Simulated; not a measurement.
# B on Ru(0001): change of the work function, part 4 of 4

Wanted: Δφ(θ) for B/Ru(0001), starting from the fcc site.

Plane-wave DFT, PBE, built-in PAW.

So far, work function, upper face (eV): step 2 (the clean slab) 5.05; step 3 (37 atoms, coverage 0.111 ML, cell 3x3) 5.18; step 4 (17 atoms, coverage 0.25 ML, cell 2x2) 5.31; step 5 (18 atoms, coverage 0.5 ML, cell 2x2) 5.10.

### Step 6. Adsorbate added, k-mesh 12×12×1, coverage 1 ML

System of this step: B/Ru(0001). The cell holds 5 atoms: 4 Ru and 1 B. Cell: a = 2.700 Å, b = 2.700 Å, c = 26.165 Å, α = 90.0°, β = 90.0°, γ = 60.0°. Vacuum lies along c.

Another coverage, to see how the dipoles act on each other as their distance changes.

input.yaml reads:

```yaml
crystal:
  lattice:
    - [2.7, 0.0, 0.0]
    - [1.35, 2.3382685902, 0.0]
    - [0.0, 0.0, 26.1651685154]
  atoms:
    - { symbol: Ru, position: [0.6666666667, 0.6666666667, 0.3439687382] }
    - { symbol: Ru, position: [0.0, 0.0, 0.4256957105] }
    - { symbol: Ru, position: [0.6666666667, 0.6666666667, 0.5081636965] }
    - { symbol: Ru, position: [0.0, 0.0, 0.5878543165] }
    - { symbol: B, position: [0.3333333333, 0.3333333333, 0.6560312618] }
kpoints:
  mp_grid: { grid: [12, 12, 1] }
hamiltonian:
  xc: pbe
scf:
  occupations: { method: fermi_dirac, width: 0.1 }
  convergence: { dr2_threshold: 1.0e-08 }
efield:
  axis: 3
  dipole_correction: true
  ramp_position: 0.97
  ramp_width: 0.06
relax:
  f_tol: 0.02
  max_steps: 60
  constraints: [{ sites: [0, 1] }]
output:
  write_potential: true
  write_density: true
  volumetric_format: npy
```

Command:

```sh
$ dft run input.yaml --threads 4 --pin off --max-ram 16384MiB --backend cpu --events-out ev --progress --plain --runs-dir out
```

Numbers of over 12 decimals in the logs are rounded to 6 here.

The program printed:

```text
[...]
Crystal: 5 atoms, lattice volume = 165.189 Å³
Basis set: ecut = 420 eV, 3285 PW (Γ), exchange–correlation on 40×40×360 points (8 copies of the dense FFT grid, shifted against one another)
Bands: 41, of which v1, the nominal top of the filled ones, is band 34 counted from 1 (33 counted from 0)
Symmetry: 6 space group operations
[...]
atoms:
    - { symbol: Ru, position: [0.666667, 0.666667, 0.3439687382] }
    - { symbol: Ru, position: [-1.850371707762447e-17, -1.850371707762447e-17, 0.425696] }
    - { symbol: Ru, position: [0.666667, 0.666667, 0.506293] }
    - { symbol: Ru, position: [-9.433033935834986e-18, -1.850371707762446e-17, 0.596285] }
    - { symbol: B, position: [0.333333, 0.333333, 0.644952] }
[key lines of the parts left out:]
SCF converged after 8 iterations
Free energy (F): -23667.803712 eV
Fermi energy:    5.406124 eV
Dipole field:    D = 0.041396 V/Å  (p = 0.037791 e·Å, saw-weighted, corrected)
Work function:   Φ+ = 3.9976 eV   Φ− = 5.0808 eV
```

Run time: 23 s. Hardware: 4 threads of Arm Neoverse V1, shared host; peak memory 0.49 GiB.

Relaxation path:

```
step  energy less that of the first step (eV)  largest force component (eV/Å)
   1                                   0.0000                          2.9248
   2                                  -0.5136                          1.7576
   3                                  -0.7573                          0.7048
   4                                  -0.7715                          0.3451
   5                                  -0.7779                          0.0815
   6                                  -0.7784                          0.0043
```

Forces are held to the 6 operations that the run works with; a distortion that breaks them can't arise in this run.

The atoms that moved most (Å):

```
atom     dx     dy      dz  length
  B5  0.000  0.000  -0.290   0.290
 Ru4  0.000  0.000   0.221   0.221
 Ru3  0.000  0.000  -0.049   0.049
```

Final coordinates:

```xyz
5
Lattice="2.7000 0.0000 0.0000 1.3500 2.3383 0.0000 0.0000 0.0000 26.1652" Properties=species:S:1:pos:R:3
Ru    2.7000    1.5588    9.0000
Ru    0.0000    0.0000   11.1384
Ru    2.7000    1.5588   13.2472
Ru    0.0000    0.0000   15.6019
B     1.3500    0.7794   16.8753
```

Running mean over 2.138 Å of the planar mean; the ramp of the sawtooth is left out. Electron's electrostatic potential energy less the Fermi level against z:

z (Å), electron's electrostatic potential energy less the Fermi level (eV) and a bar from the least value:
```
      3.5        5.1 ##############################
      4.0        5.1 ##############################
      4.5        5.1 ##############################
      5.0        5.1 ##############################
      5.5        5.1 ##############################
      6.0        5.0 ##############################
      6.5        4.8 ##############################
      7.0        3.9 ############################
      7.5        0.7 ########################
      8.0       -6.3 ###############
      8.5      -12.4 #######
      9.0      -14.3 ####
      9.5      -14.6 ####
     10.0      -14.7 ####
     10.5      -14.8 ####
     11.0      -15.0 ###
     11.5      -15.1 ###
     12.0      -15.3 ###
     12.5      -15.2 ###
     13.0      -14.8 ####
     13.5      -14.4 ####
     14.0      -12.7 ######
     14.5      -11.8 ########
     15.0      -13.5 #####
     15.5      -15.8 ##
     16.0      -17.5 
     16.5      -14.2 ####
     17.0       -7.4 #############
     17.5       -3.0 ###################
     18.0        0.3 ########################
     18.5        2.9 ###########################
     19.0        3.7 ############################
     19.5        3.9 ############################
     20.0        4.0 #############################
     20.5        4.0 #############################
     21.0        4.0 #############################
     21.5        4.0 #############################
     22.0        4.0 #############################
     22.5        4.0 #############################
     23.0        4.0 #############################
```

The relaxation took 6 steps and lowered the energy by 0.78 eV; the largest force on the free atoms ends at 0.0043 eV/Å.

The covered face has 4.00 eV, -1.05 eV against the clean one; the bare back face has moved by +0.01 eV, a measure of how thin the slab is.

### Step 7. Work function against coverage

This step: plane-wave DFT, PBE, built-in PAW; work function against coverage.

The runs are now put side by side.

This step gave:

| Quantity | Value |
| --- | --- |
| work function of the clean face | 5.046 eV |
| largest change of the work function | -1.048 eV |

The work function of the covered face by coverage:

```
coverage (adsorbates/nm²)  work function of the covered face (eV)
                     0.00                                    5.05
                     1.76                                    5.18
                     3.96                                    5.31
                     7.92                                    5.10
                    15.84                                    4.00
```

The dipole per adsorbate comes from the change of the cell's dipole. Coverage, by row:

```
coverage (1/nm²)  coverage (ML)  work function (eV)  change (eV)  dipole per adsorbate, positive end outwards (debye)  mean height of the added atoms over the highest substrate atom (Å)
            1.76         0.1111               5.182       0.1363                                               -0.201                                                               1.211
            3.96           0.25               5.307       0.2611                                               -0.181                                                               1.237
            7.92            0.5               5.104      0.05816                                               -0.029                                                               1.263
           15.84              1               3.998       -1.048                                                0.177                                                               1.273
```

### Step 8. What came out

```
work function of the clean face                        : 5.05 eV
work function at 0.11 ML                               : 5.18 eV
work function at 0.25 ML                               : 5.31 eV
work function at 0.5 ML                                : 5.10 eV
work function at 1 ML                                  : 4.00 eV
dipole per adsorbate at 0.11 ML, positive end outwards : -0.20 D
```

**Reading.** At the lowest coverage B changes the work function of Ru(0001) by under 0.15 eV, within the error of so thin a slab; the largest change, -1.05 eV, comes at higher coverage. The slab has 4 layers, at the tabulated experimental lattice constant, one starting site was run, and quantum-size effects of a slab this thin can reach one or two tenths of an eV.

[Logs are printed without paths, hosts, clocks, repeated set-up lines and the standing remarks that a program may print on its own settings, such as how far it seeks lower states.]

[Hosts, paths, dates, database ids (printed as entryN), source tags and the programs' standing remarks are cut or masked in the printed files.]

[Maps of the electrostatic potential energy from the program leave out the sawtooth potential of an applied field or a dipole correction, so their vacuum need not be flat; planar profiles and work functions include it.]
